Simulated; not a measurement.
## F-terminated Sn(111) slab, 1 bilayer: heat capacity C_V against temperature, fitted and tested on a withheld row

System: F-terminated Sn(111) slab, 1 bilayer, 2 F and 2 Sn in the cell. Cell as run: a = 5.021, b = 5.021, c = 33.474 Å, angles 90.0, 90.0, 120.0°, 4 atoms. From the study “F-terminated Sn(111) slab, 1 bilayer: phonons and vibrational spectra”.

Method: DFT PBE, scalar-relativistic, plane waves, PAW; PAW set soft_1. Settings shared by all rows: cutoff 420 eV, 12×12×1 k-mesh, 3×3×1 q-mesh, Methfessel-Paxton occupations, smearing width 0.2 eV, PAW set soft 1. Values taken over the cell's volume include its vacuum. The program's warnings: eigensolver not converged, phonon interpolation lacks dipole term and symmetry narrowed by fft grid. In a sheet or slab the interpolated bending branch near Γ is rough, since the rotational sum rule isn't imposed. Spin-orbit coupling is left out, which can matter for the heavy elements here. A phonon run warned that its eigensolver left some bands unconverged in a pass. The starting cell was built on a prototype and not taken from a measurement. These are harmonic frequencies at zero temperature: anharmonic shifts, linewidths and thermal expansion are left out.

Harmonic thermodynamic functions per atom, from the density of states. Interpolated from a 3×3×1 q mesh.

Results; the value marked ? is withheld:

```csv
temperature (K),heat capacity C_V (J/mol-atom/K)
0,0.00
100,17.96
200,21.20
300,22.76
400,23.56
500,24.00
600,?
700,24.42
800,24.53
900,24.61
1000,24.67
```

Fit the rows given and predict the heat capacity C_V at temperature = 600 K.

**Law.** At high temperature the harmonic heat capacity approaches 3R as C_V = 3R (1 − Θ²/20T² + b/T⁴), a parabola in 1/T², with Θ the second-moment Debye temperature. Only rows above 0.85 × 3R are used. In symbols, C_V = c0 + c1 w + c2 w², w = 10⁴/T², with heat capacity C_V in J/mol-atom/K.

**Fit.** Least squares on 7 rows gives c0 = 24.9042, c1 = -24.4524 and c2 = 46.443.

| temperature (K) | w | computed | fit | computed − fit |
| --- | --- | --- | --- | --- |
| 300 | 0.11111 | 22.76 | 22.761 | -0.001 |
| 400 | 0.0625 | 23.56 | 23.557 | 0.003 |
| 500 | 0.04 | 24.00 | 24.000 | 0.000 |
| 700 | 0.020408 | 24.42 | 24.425 | -0.005 |
| 800 | 0.015625 | 24.53 | 24.533 | -0.003 |
| 900 | 0.012346 | 24.61 | 24.609 | 0.001 |
| 1000 | 0.01 | 24.67 | 24.664 | 0.006 |

The intercept, 24.9, stands against 3R = 24.94 J/(mol K). From the linear term, Θ = √(−20 × 10⁴ c1 / c0) = 443 K.

**Prediction.** At temperature = 600 K, w = 0.027778, so the law predicts 24.261 J/mol-atom/K. The computed value is 24.26 J/mol-atom/K, within one unit of its last digit of the prediction. The row lies between fitted rows, so this is an interpolation. The miss is of the size of the rounding of the printed values.

Measured cost: 17 min on 4 threads of Arm Neoverse V1, shared host (DFPT phonons, PBE, SnF, 4 atoms, k-mesh 12×12×1, cutoff 420 eV, q-mesh 3×3×1).

[Logs are printed without paths, hosts, clocks, repeated set-up lines and the standing remarks that a program may print on its own settings, such as how far it seeks lower states.]

[Hosts, paths, dates, database ids (printed as entryN), source tags and the programs' standing remarks are cut or masked in the printed files.]
